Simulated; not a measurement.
# Si on Au(100): change of the work function, part 2 of 2

Aim: the work function of Au(100) at several coverages of Si (hollow site), and the dipole that each adsorbate carries.

Plane-wave DFT, PBE, built-in PAW.

So far, work function, upper face (eV): step 2 (the clean slab) 5.09; step 3 (17 atoms, coverage 0.25 ML, cell 2x2) 4.93; step 4 (18 atoms, coverage 0.5 ML, cell 2x2) 4.79.

### 5. The covered slab, k-mesh 10×10×1, coverage 1 ML

System of this step: Si/Au(100). The cell holds 5 atoms: 4 Au and 1 Si. Cell: a = 2.885 Å, b = 2.885 Å, c = 25.914 Å, α = 90.0°, β = 90.0°, γ = 90.0°. Vacuum lies along c.

Input file input.yaml:

```yaml
crystal:
  lattice:
    - [2.8849956672, 0.0, 0.0]
    - [0.0, 2.8849956672, 0.0]
    - [0.0, 0.0, 25.9141224584]
  atoms:
    - { symbol: Au, position: [0.5, 0.5, 0.3473009752] }
    - { symbol: Au, position: [0.0, 0.0, 0.4260225295] }
    - { symbol: Au, position: [0.5, 0.5, 0.5089490055] }
    - { symbol: Au, position: [0.0, 0.0, 0.5909006734] }
    - { symbol: Si, position: [0.5, 0.5, 0.6526990248] }
kpoints:
  mp_grid: { grid: [10, 10, 1] }
hamiltonian:
  xc: pbe
scf:
  occupations: { method: fermi_dirac, width: 0.1 }
  convergence: { dr2_threshold: 1.0e-08 }
efield:
  axis: 3
  dipole_correction: true
  ramp_position: 0.97
  ramp_width: 0.06
relax:
  f_tol: 0.02
  max_steps: 60
  constraints: [{ sites: [0, 1] }]
output:
  bader: true
  write_potential: true
  write_density: true
  volumetric_format: npy
```

Command:

```bash
$ dft run input.yaml --threads 4 --pin off --max-ram 12288MiB --backend cpu --events-out ev --progress --plain --runs-dir out
```

The job ended after 24 s (4 threads of Arm Neoverse V1, shared host; peak memory 0.58 GiB; 94 s of CPU time).

Step by step:

```tsv
step	energy less that of the first step (eV)	largest force component (eV/Å)
1	0.0000	1.1069
2	-0.0958	0.5137
3	-0.1298	0.1306
4	-0.1330	0.0115
```

Forces are held to the 8 operations that the run works with; a distortion that breaks them can't arise in this run.

The atoms that moved most (Å):

```tsv
atom	dx	dy	dz	length
Si5	0.000	0.000	0.318	0.318
Au4	0.000	0.000	0.092	0.092
```

Running mean over 2.04 Å of the planar mean; the ramp of the sawtooth is left out. Electron's electrostatic potential energy less the Fermi level against z:

z (Å), electron's electrostatic potential energy less the Fermi level (eV) and a bar from the least value:
```
      3.5       5.11 ##############################
      4.0       5.11 ##############################
      4.5       5.11 ##############################
      5.0       5.10 ##############################
      5.5       5.10 ##############################
      6.0       5.07 ##############################
      6.5       4.95 ##############################
      7.0       4.44 #############################
      7.5       2.31 ########################
      8.0      -1.96 ################
      8.5      -6.10 ########
      9.0      -7.96 ####
      9.5      -8.39 ###
     10.0      -8.53 ###
     10.5      -8.60 ###
     11.0      -8.55 ###
     11.5      -8.08 ####
     12.0      -7.66 #####
     12.5      -7.79 ####
     13.0      -8.28 ###
     13.5      -8.10 ####
     14.0      -7.40 #####
     14.5      -7.45 #####
     15.0      -8.37 ###
     15.5      -9.37 #
     16.0      -9.92 
     16.5      -9.52 #
     17.0      -7.80 ####
     17.5      -6.03 ########
     18.0      -3.16 ##############
     18.5       0.98 ######################
     19.0       3.74 ###########################
     19.5       4.61 #############################
     20.0       4.84 #############################
     20.5       4.90 ##############################
     21.0       4.92 ##############################
     21.5       4.92 ##############################
     22.0       4.92 ##############################
     22.5       4.92 ##############################
```

The relaxation took 4 steps and lowered the energy by 0.13 eV; the largest force on the free atoms ends at 0.011 eV/Å.

The covered face has 4.92 eV, -0.17 eV against the clean one; the bare back face has moved by +0.06 eV, a measure of how thin the slab is.

### 6. Work function against coverage

This step: plane-wave DFT, PBE, built-in PAW; work function against coverage.

The runs are now put side by side.

Numbers from this step:

- work function of the clean face: 5.091 eV
- largest change of the work function: -0.2997 eV

The work function of the covered face by coverage:

```tsv
coverage (adsorbates/nm²)	work function of the covered face (eV)
0.00	5.09
3.00	4.93
6.01	4.79
12.01	4.92
```

The dipole per adsorbate comes from the change of the cell's dipole. Coverage, by row:

```tsv
coverage (1/nm²)	coverage (ML)	work function (eV)	change (eV)	dipole per adsorbate, positive end outwards (debye)	mean height of the added atoms over the highest substrate atom (Å)
3.004	0.25	4.928	-0.1623	0.156	1.208
6.007	0.5	4.791	-0.2997	0.127	1.445
12.01	1	4.921	-0.1691	0.051	1.828
```

### 7. The slab at 0.25 ML, atoms frozen

This step: plane-wave DFT, PBE, built-in PAW.

System of this step: Si/Au(100). The cell holds 17 atoms: 16 Au and 1 Si. Its edges and angles: a = 5.770 Å, b = 5.770 Å, c = 25.914 Å, α = 90.0°, β = 90.0°, γ = 90.0°. Vacuum lies along c.

To see where the charge goes, the covered slab, the bare substrate and the adsorbate layer are each run at the same frozen positions and on the same grid.

Input file input.yaml:

```yaml
crystal:
  lattice:
    - [5.7699913344, 0.0, 0.0]
    - [0.0, 5.7699913344, 0.0]
    - [0.0, 0.0, 25.9141224584]
  atoms:
    - { symbol: Au, position: [0.25, 0.25, 0.3473009752] }
    - { symbol: Au, position: [0.0, 0.0, 0.4260225295] }
    - { symbol: Au, position: [0.25, 0.25, 0.508235556] }
    - { symbol: Au, position: [-0.0086338339, -0.0086338339, 0.5941964307] }
    - { symbol: Au, position: [0.25, 0.75, 0.3473009752] }
    - { symbol: Au, position: [0.0, 0.5, 0.4260225295] }
    - { symbol: Au, position: [0.25, 0.75, 0.5087954772] }
    - { symbol: Au, position: [-0.0086338339, 0.5086338339, 0.5941964307] }
    - { symbol: Au, position: [0.75, 0.25, 0.3473009752] }
    - { symbol: Au, position: [0.5, 0.0, 0.4260225295] }
    - { symbol: Au, position: [0.75, 0.25, 0.5087954772] }
    - { symbol: Au, position: [0.5086338339, -0.0086338339, 0.5941964307] }
    - { symbol: Au, position: [0.75, 0.75, 0.3473009752] }
    - { symbol: Au, position: [0.5, 0.5, 0.4260225295] }
    - { symbol: Au, position: [0.75, 0.75, 0.5098710391] }
    - { symbol: Au, position: [0.5086338339, 0.5086338339, 0.5941964307] }
    - { symbol: Si, position: [0.25, 0.25, 0.6408030878] }
kpoints:
  mp_grid: { grid: [5, 5, 1] }
hamiltonian:
  xc: pbe
scf:
  occupations: { method: fermi_dirac, width: 0.1 }
  convergence: { dr2_threshold: 1.0e-08 }
efield:
  axis: 3
  dipole_correction: true
  ramp_position: 0.97
  ramp_width: 0.06
output:
  write_potential: true
  write_density: true
  volumetric_format: npy
```

Wall time 44 s (4 threads); peak memory 3.2 GiB.

Numbers from this step:

```
energy at zero smearing        : -211021.6092 eV
work function, upper face      : 4.928 eV
work function, lower face      : 5.060 eV
dipole along the normal        : 0.02426 e·Å
step between the vacuum levels : -0.1319 eV
```

The work function of the upper face is 4.93 eV.

### 8. The substrate of the 0.25 ML cell alone

System of this step: Si/Au(100), substrate alone, atoms held. The cell holds 16 atoms: 16 Au. Cell: a = 5.770 Å, b = 5.770 Å, c = 25.914 Å, α = 90.0°, β = 90.0°, γ = 90.0°. Vacuum lies along c.

The second part, atoms unmoved.

input.yaml: that of step 7 with these lines changed.

```diff
@@ -22,3 +22,2 @@
     - { symbol: Au, position: [0.5086338339, 0.5086338339, 0.5941964307] }
-    - { symbol: Si, position: [0.25, 0.25, 0.6408030878] }
 kpoints:
```

Run time: 42 s. Hardware: 4 threads; peak memory 3.2 GiB; 2.7 min of CPU time.

Numbers from this step:

```yaml
energy_at_zero_smearing: -210385.4575 eV
work_function_upper_face: 5.145 eV
work_function_lower_face: 5.054 eV
dipole_along_the_normal: -0.01660 e·Å
step_between_the_vacuum_levels: 0.09024 eV
```

The work function of the upper face is 5.14 eV.

### 9. The adsorbate layer of the 0.25 ML cell alone

System of this step: Si/Au(100), adsorbate layer alone, atoms held. The cell holds 1 atom: 1 Si. Cell: a = 5.770 Å, b = 5.770 Å, c = 25.914 Å, α = 90.0°, β = 90.0°, γ = 90.0°. Vacuum lies along c.

The third part; a free layer of atoms may carry a moment, so spin is on.

input.yaml, the sections that differ from step 8:

```yaml
crystal:
  lattice:
    - [5.7699913344, 0.0, 0.0]
    - [0.0, 5.7699913344, 0.0]
    - [0.0, 0.0, 25.9141224584]
  atoms:
    - { symbol: Si, position: [0.25, 0.25, 0.6408030878], spin: 1.0 }
magnetization:
  spin_polarized: true
# kpoints, hamiltonian, scf, efield, output: as in step 8
```

Run time: 5.4 s. Hardware: 4 threads; peak memory 0.8 GiB.

This step gave:

```yaml
energy_at_zero_smearing: -631.3445 eV
total_moment: 2.000 μB
site_moments: 1.886 μB
work_function_upper_face: 4.590 eV
dipole_along_the_normal: -3.85e-7 e·Å
```

Site moment by atom:

```tsv
atom	site moment (μB)
Si1	1.89
```

The free layer carries a moment of 2.0 μB a cell.

### 10. Density difference at 0.25 ML

This step: plane-wave DFT, PBE, built-in PAW; density difference on adsorption.

The densities of the parts are taken from that of the whole and averaged over planes; the first moment of what is left gives the step in the potential.

This step gave:

- largest charge moved: -0.003295 e/Å²
- potential step from the moved charge: -0.2221 eV

Planar mean, whole system less its parts. Electron density difference against z:

z (Å), electron density difference (e/Å³) and a bar from the least value:
```
        4    0.00000 ###################
        5    0.00000 ###################
        6   -0.00003 ###################
        7   -0.00013 ###################
        8    0.00005 ###################
        9    0.00027 ####################
       10   -0.00022 ##################
       11    0.00011 ####################
       12    0.00021 ####################
       13    0.00034 ####################
       14    0.00216 ###########################
       15   -0.00528 
       16    0.00297 ##############################
       17    0.00041 #####################
       18   -0.00139 ##############
       19   -0.00031 ##################
       20   -0.00005 ###################
       21   -0.00001 ###################
       22    0.00000 ###################
```

Planar mean, whole system less its parts. Table of electrons moved below z by z:

z (Å), electrons moved below z (e/Å²) and a bar from the least value:
```
        4    0.00000 ################
        5    0.00000 ################
        6   -0.00002 ################
        7   -0.00010 ################
        8   -0.00021 ###############
        9    0.00000 ################
       10    0.00007 #################
       11   -0.00008 ################
       12    0.00009 #################
       13    0.00000 ################
       14    0.00166 ##########################
       15   -0.00104 ##########
       16   -0.00281 
       17    0.00231 ##############################
       18    0.00084 #####################
       19    0.00015 #################
       20    0.00002 #################
       21    0.00000 ################
       22    0.00000 ################
```

### 11. The same run with other settings

This step: plane-wave DFT, PBE, built-in PAW.

System of this step: Si/Au(100). The cell holds 5 atoms: 4 Au and 1 Si. Cell: a = 2.885 Å, b = 2.885 Å, c = 25.914 Å, α = 90.0°, β = 90.0°, γ = 90.0°. Vacuum lies along c.

An input spoilt on purpose, to show how the run answers: it repeats the earlier run at 1 ML with scf.n_extra_bands to 0 and scf.occupations from method: fermi_dirac, width: 0.1 to method: fermi_dirac, width: 0.3, and scf.max_iter set to 50.

Input file input.yaml:

```yaml
crystal:
  lattice:
    - [2.8849956672, 0.0, 0.0]
    - [0.0, 2.8849956672, 0.0]
    - [0.0, 0.0, 25.9141224584]
  atoms:
    - { symbol: Au, position: [0.5, 0.5, 0.3473009752] }
    - { symbol: Au, position: [0.0, 0.0, 0.4260225295] }
    - { symbol: Au, position: [0.5, 0.5, 0.5089490055] }
    - { symbol: Au, position: [0.0, 0.0, 0.5909006734] }
    - { symbol: Si, position: [0.5, 0.5, 0.6526990248] }
kpoints:
  mp_grid: { grid: [10, 10, 1] }
hamiltonian:
  xc: pbe
scf:
  occupations: { method: fermi_dirac, width: 0.3 }
  convergence: { dr2_threshold: 1.0e-08 }
  n_extra_bands: 0
  max_iter: 50
efield:
  axis: 3
  dipole_correction: true
  ramp_position: 0.97
  ramp_width: 0.06
relax:
  f_tol: 0.02
  max_steps: 60
  constraints: [{ sites: [0, 1] }]
output:
  bader: true
  write_potential: true
  write_density: true
  volumetric_format: npy
```

The job ended after 0.06 s (4 threads; peak memory 0.076 GiB).

The input was rejected at the start.

The program's message: “Error: inconsistent input (scf.n_extra_bands, scf.occupations.method): n_bands = 40 leaves no empty band above the 40 bands per channel that the deck's 80 electrons occupy, and the occupations search …”

The fault put into the input: too few bands.

### 12. The same run with other settings: scf.convergence.dr2_threshold = 1e-11

System of this step: Au(100). The cell holds 4 atoms: 4 Au. Its edges and angles: a = 2.885 Å, b = 2.885 Å, c = 24.120 Å, α = 90.0°, β = 90.0°, γ = 90.0°. Vacuum lies along c.

Another changed input: it repeats the earlier run at 0 ML with scf.convergence.dr2_threshold from 1e-08 to 1e-11.

input.yaml, the sections that differ from step 11:

```yaml
crystal:
  lattice:
    - [2.8849956672, 0.0, 0.0]
    - [0.0, 2.8849956672, 0.0]
    - [0.0, 0.0, 24.12]
  atoms:
    - { symbol: Au, position: [0.5, 0.5, 0.3731343284] }
    - { symbol: Au, position: [0.0, 0.0, 0.4577114428] }
    - { symbol: Au, position: [0.5, 0.5, 0.5422885572] }
    - { symbol: Au, position: [0.0, 0.0, 0.6268656716] }
scf:
  occupations: { method: fermi_dirac, width: 0.1 }
  convergence: { dr2_threshold: 1.0e-11 }
output:
  write_potential: true
  write_density: true
  volumetric_format: npy
# kpoints, hamiltonian, efield, relax: as in step 11
```

Run time: 15 s. Hardware: 4 threads; peak memory 0.54 GiB.

Step by step:

```tsv
step	energy less that of the first step (eV)	largest force component (eV/Å)
1	0.0000	0.3398
2	-0.0377	0.0310
3	-0.0378	0.0042
```

The run keeps the 8 symmetry operations that it works with, so distortions that break them were not tested.

The atoms that moved most (Å):

```tsv
atom	dx	dy	dz	length
Au4	0.000	0.000	0.193	0.193
Au3	0.000	0.000	0.109	0.109
```

Final coordinates:

```
Au
1.0
     2.88500    0.00000    0.00000
     0.00000    2.88500    0.00000
     0.00000    0.00000   24.12000
Au
4
Direct
  0.50000 0.50000 0.37313
  0.00000 0.00000 0.45771
  0.50000 0.50000 0.54681
  0.00000 0.00000 0.63485
```

Numbers from this step:

| Property | Result |
| --- | --- |
| energy at zero smearing | -52596.3964 eV |
| work function, upper face | 5.091 eV |
| work function, lower face | 5.046 eV |
| dipole along the normal | -0.002087 e·Å |
| step between the vacuum levels | 0.04538 eV |

```tsv
quantity	this run	earlier run	difference
work function, upper face (eV)	5.091	5.091	4.2e-4
work function, lower face (eV)	5.046	5.046	-2.9e-4
dipole along the normal (e·Å)	-0.002087	-0.002054	-3.3e-5
```

Nothing in the table moves by 0.01 in its unit (for the dipole 0.5 % and 5e-5 e·Å). The run took 30 SCF cycles against 21.

First to last step the energy falls by 0.038 eV; the largest move, 0.19 Å, is that of Au4. Judged within 0.08 Å, the space group went from P4/nmm to P4mm.

### 13. Summary of results

```
work function of the clean face                                                           : 5.09 eV
work function at 0.25 ML                                                                  : 4.93 eV
work function at 0.5 ML                                                                   : 4.79 eV
work function at 1 ML                                                                     : 4.92 eV
dipole per adsorbate at 0.25 ML, positive end outwards                                    : 0.16 D
step of the potential from the moved charge at 0.25 ML, upper less lower side, atoms held : -0.222 eV
```

**Reading.** Si lowers the work function of Au(100) at the lowest coverage, by 0.16 eV: the adsorbate layer has its positive end outwards. The work function passes a minimum near 0.5 ML among the coverages run and rises again. The slab has 4 layers, at the tabulated experimental lattice constant, one starting site was run, and quantum-size effects of a slab this thin can reach one or two tenths of an eV.

[Logs are printed without paths, hosts, clocks, repeated set-up lines and the standing remarks that a program may print on its own settings, such as how far it seeks lower states.]

[Hosts, paths, dates, database ids (printed as entryN), source tags and the programs' standing remarks are cut or masked in the printed files.]

[Maps of the electrostatic potential energy from the program leave out the sawtooth potential of an applied field or a dipole correction, so their vacuum need not be flat; planar profiles and work functions include it.]
